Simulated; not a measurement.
# Te2Pd monolayer (2H): modes against biaxial strain in the plane of the sheet, part 2 of 2

Wanted: the shifts of the zone-centre modes of Te2Pd monolayer (2H) with strain.

DFT LDA, scalar-relativistic, plane waves, PAW; PAW set soft_1.

So far, highest optical mode at the zone centre (no LO-TO term) (cm⁻¹): step 5 (modes at rest) 158; step 7 (strain 5 %) 170.

### 8. A member of the series: biaxial strain of -3 % in the plane of the sheet

The cell takes a biaxial strain of -3 % in the plane of the sheet. The cell is held, and the atoms relax in it.

input.yaml

```yaml
crystal:
  lattice:
    - [3.6378678587, 0.0, 0.0]
    - [-1.8189339293, 3.1504859813, 0.0]
    - [0.0, 0.0, 31.0]
  atoms:
    - { symbol: Pd, position: [0.3333333333, 0.6666666667, 0.3225806452] }
    - { symbol: Te, position: [0.6666666667, 0.3333333333, 0.3744813552] }
    - { symbol: Te, position: [0.6666666667, 0.3333333333, 0.2706799352] }
  periodic: [true, true, false]
kpoints:
  mp_grid: { grid: [15, 15, 1] }
hamiltonian:
  xc: lda
  pseudopotentials: { kind: paw, paw: { folder: soft_1 }, xc_functional: pbe }
scf:
  occupations: { method: methfessel_paxton, width: 0.2 }
output:
  forces: true
  stress: true
  eigenvalues: true
relax:
  adjacent_minimum: "off"
  f_tol: 0.001
  max_steps: 60
```

The run is started by

```console
$ dft run input.yaml --threads 4 --pin off --max-ram 16384MiB --backend cpu --events-out ev --progress --plain --runs-dir out
```

Elapsed: 43 s, on 4 threads of Arm Neoverse V1, shared host; peak memory 0.73 GiB; 2.8 min of CPU time.

Step by step:

| step | energy less that of the first step (eV) | largest force component (eV/Å) |
| --- | --- | --- |
| 1 | 0.0000 | 0.2877 |
| 2 | -0.0010 | 0.2706 |
| 3 | -0.0104 | 0.0188 |
| 4 | -0.0105 | 0.0004 |
| 5 | -0.0105 | 0.0004 |

Forces are held to the 12 operations that the run works with; a distortion that breaks them can't arise in this run.

The atoms that moved most (Å):

| atom | dx | dy | dz | length |
| --- | --- | --- | --- | --- |
| Te3 | 0.000 | 0.000 | -0.037 | 0.037 |
| Te2 | 0.000 | 0.000 | 0.037 | 0.037 |

Final coordinates:

```
Pd Te
1.0
     3.63787    0.00000    0.00000
    -1.81893    3.15049    0.00000
     0.00000    0.00000   31.00000
Pd Te
1 2
Direct
  0.33333 0.66667 0.32258
  0.66667 0.33333 0.37566
  0.66667 0.33333 0.26950
```

Numbers from this step:

```yaml
area_per_atom: 3.82 Å²
```

The largest force component left is 0.37 meV/Å.

### 9. Zone-centre modes of the member: biaxial strain of -3 % in the plane of the sheet

The zone-centre modes follow for biaxial strain of -3 % in the plane of the sheet.

input.yaml, the sections that differ from step 8:

```yaml
crystal:
  lattice:
    - [3.6378678587, 0.0, 0.0]
    - [-1.8189339293, 3.1504859813, 0.0]
    - [0.0, 0.0, 31.0]
  atoms:
    - { symbol: Pd, position: [0.3333333333, 0.6666666667, 0.3225806452] }
    - { symbol: Te, position: [0.6666666667, 0.3333333333, 0.3756611711] }
    - { symbol: Te, position: [0.6666666667, 0.3333333333, 0.2695001193] }
  periodic: [true, true, false]
output:
  eigenvalues: true
phonons:
  method: dfpt
# kpoints, hamiltonian, scf: as in step 8
# relax: removed
```

Wall time 3.3 min (4 threads); peak memory 2.1 GiB; 13 min of CPU time.

Numbers from this step:

```
sum-rule residual before enforcement                    : 1.03e-4 eV/Å²
highest optical mode at the zone centre (no LO-TO term) : 155.9 cm⁻¹
lowest optical zone-centre mode                         : 91.66 cm⁻¹
```

Patterns of degenerate modes are one choice out of their space. Modes at Γ, with each element's share of the kinetic energy:

| mode | frequency (cm⁻¹) | symmetry | Pd % | Te % |
| --- | --- | --- | --- | --- |
| 1 | 0.0 | acoustic | 29 | 71 |
| 2 | 0.0 | acoustic | 29 | 71 |
| 3 | 0.0 | acoustic | 29 | 71 |
| 4 | 91.7 | E'' | 0 | 100 |
| 5 | 91.7 | E'' | 0 | 100 |
| 6 | 128.6 | A1' | 0 | 100 |
| 7 | 148.6 | E' | 71 | 29 |
| 8 | 148.6 | E' | 71 | 29 |
| 9 | 155.9 | A2'' | 71 | 29 |

The lowest optical mode is real, 91.7 cm⁻¹, and the highest lies at 155.9 cm⁻¹.

### 10. All members side by side

The members are set side by side, also those not shown above.

Energies are extrapolated to zero smearing, and E0 is that at rest; the cell is clamped and the atoms are relaxed; all runs use 15×15×1 k points and Methfessel-Paxton smearing of 0.2 eV. State of the crystal along the series:

| strain (%) | E - E0 (meV/atom) |
| --- | --- |
| -3 | 3.574 |
| -2 | 3.222 |
| -1 | 1.149 |
| 0 | 0 |
| 1 | 1.151 |
| 2 | 3.417 |
| 3 | 5.077 |
| 4 | 6.756 |
| 5 | 10.68 |

Optical modes are counted from below at rest and tracked from member to member by their patterns, and modes that stay within 0.3 cm⁻¹ of each other stand once; labels, where given, are those at rest; the cell is clamped and the atoms are relaxed; all runs use 15×15×1 k points and Methfessel-Paxton smearing of 0.2 eV. Optical modes along the series:

| strain (%) | optical mode 1 E'' (cm⁻¹) | optical mode 2 A1' (cm⁻¹) | optical mode 3 A2'' (cm⁻¹) | optical mode 4 E' (cm⁻¹) |
| --- | --- | --- | --- | --- |
| -3 | 91.66 | 128.6 | 155.9 | 148.6 |
| -2 | 94.62 | 126 | 156.7 | 154.5 |
| -1 | 97.09 | 138 | 157.6 | 159.8 |
| 0 | 97.62 | 149.3 | 157.3 | 158.5 |
| 1 | 97.35 | 145.6 | 154.9 | 155.1 |
| 2 | 97.55 | 139.6 | 150.7 | 154.8 |
| 3 | 97.72 | 144.7 | 145.4 | 157.7 |
| 4 | 96.82 | 158.9 | 140.6 | 159.4 |
| 5 | 94.82 | 169.8 | 136.6 | 156.4 |

Value and slope at zero strain of a cubic (a lower polynomial where under five rows exist) through the rows within 2 % of rest. Slopes at rest:

| mode | frequency (cm⁻¹) | shift per percent of strain (cm⁻¹) |
| --- | --- | --- |
| optical mode 1 E'' | 97.6 | -0.07 |
| optical mode 2 A1' | 147 | 3.94 |
| optical mode 3 A2'' | 157.2 | -1.29 |
| optical mode 4 E' | 158.4 | -3.14 |

### 11. Outcome

```yaml
members: 9
highest_optical_mode_at_the_zone_centre_no_lo_to_term_at_rest: 158.5 cm⁻¹
optical_mode_1_e_shift_per_percent: -0.07 cm⁻¹
optical_mode_2_a1_shift_per_percent: 3.94 cm⁻¹
optical_mode_3_a2_shift_per_percent: -1.29 cm⁻¹
optical_mode_4_e_shift_per_percent: -3.14 cm⁻¹
```

In words: Within 2 % of rest several modes bend away from a straight line, so single slopes hold only near rest. These are harmonic frequencies at zero temperature: anharmonic shifts, linewidths and thermal expansion are left out. Spin-orbit coupling is left out, which can matter for the heavy elements here. With no gap, or one that is small against the smearing, the frequencies hang on the k mesh and the smearing, most of all near Kohn anomalies. A semilocal functional can close a gap that the real compound would have, so the metallic treatment may be an artefact of the level. The starting cell was built on a prototype and not taken from a measurement. The PAW files were made for PBE; the program adapts parts of them to the functional of the run, but their partial waves stay those of PBE, an approximation that was not tested in this session. Only the zone centre was solved, so an instability at another wavevector cannot show here.

[Logs are printed without paths, hosts, clocks, repeated set-up lines and the standing remarks that a program may print on its own settings, such as how far it seeks lower states.]

[Hosts, paths, dates, database ids (printed as entryN), source tags and the programs' standing remarks are cut or masked in the printed files.]
